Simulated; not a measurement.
# Calculated records

```
Ta2NS2 MXene monolayer in a perpendicular field
1.0
     3.28366    0.00000    0.00000
    -1.64183    2.84373    0.00000
     0.00000    0.00000   23.45708
S Ta N
2 2 1
Direct
  0.33333 0.66667 0.38368
  0.66667 0.33333 0.61632
  0.66667 0.33333 0.45147
  0.33333 0.66667 0.54853
  0.00000 0.00000 0.50000
# method: plane-wave DFT, PBE-D3(BJ), built-in PAW (and 2 further levels or steps)
# program: unnamed code
# settings of one run: cutoff 420 eV, 18×18×1 k-mesh, smearing width 0.05 eV, 1 layers, stack Ta2NS2 MXene monolayer
# cost: 11 runs, 2.1 min in all on 4 threads of Intel Xeon Platinum 8488C (Sapphire Rapids), shared host (the runs of this entry)
# notes: The program’s warnings: xc potential rough in thin density. The first relaxation ran with spin and lost its moment, and the later runs have none; other magnetic states were not tried. Spin-orbit coupling is left out, which matters for the bands of elements this heavy. The MXene’s terminations sit over the metal atoms of its far layer; the site over carbon or nitrogen, which some compounds prefer, was not run.
# gap without field: none
# work function, upper face: 5.06 eV
# equivalent conductor thickness, atoms held: 7.33 Å
# equivalent conductor thickness, atoms relaxed: 7.35 Å
```

[Logs are printed without paths, hosts, clocks, repeated set-up lines and the standing remarks that a program may print on its own settings, such as how far it seeks lower states.]

[Hosts, paths, dates, database ids (printed as entryN), source tags and the programs' standing remarks are cut or masked in the printed files.]

[Maps of the electrostatic potential energy from the program leave out the sawtooth potential of an applied field or a dipole correction, so their vacuum need not be flat; planar profiles and work functions include it.]
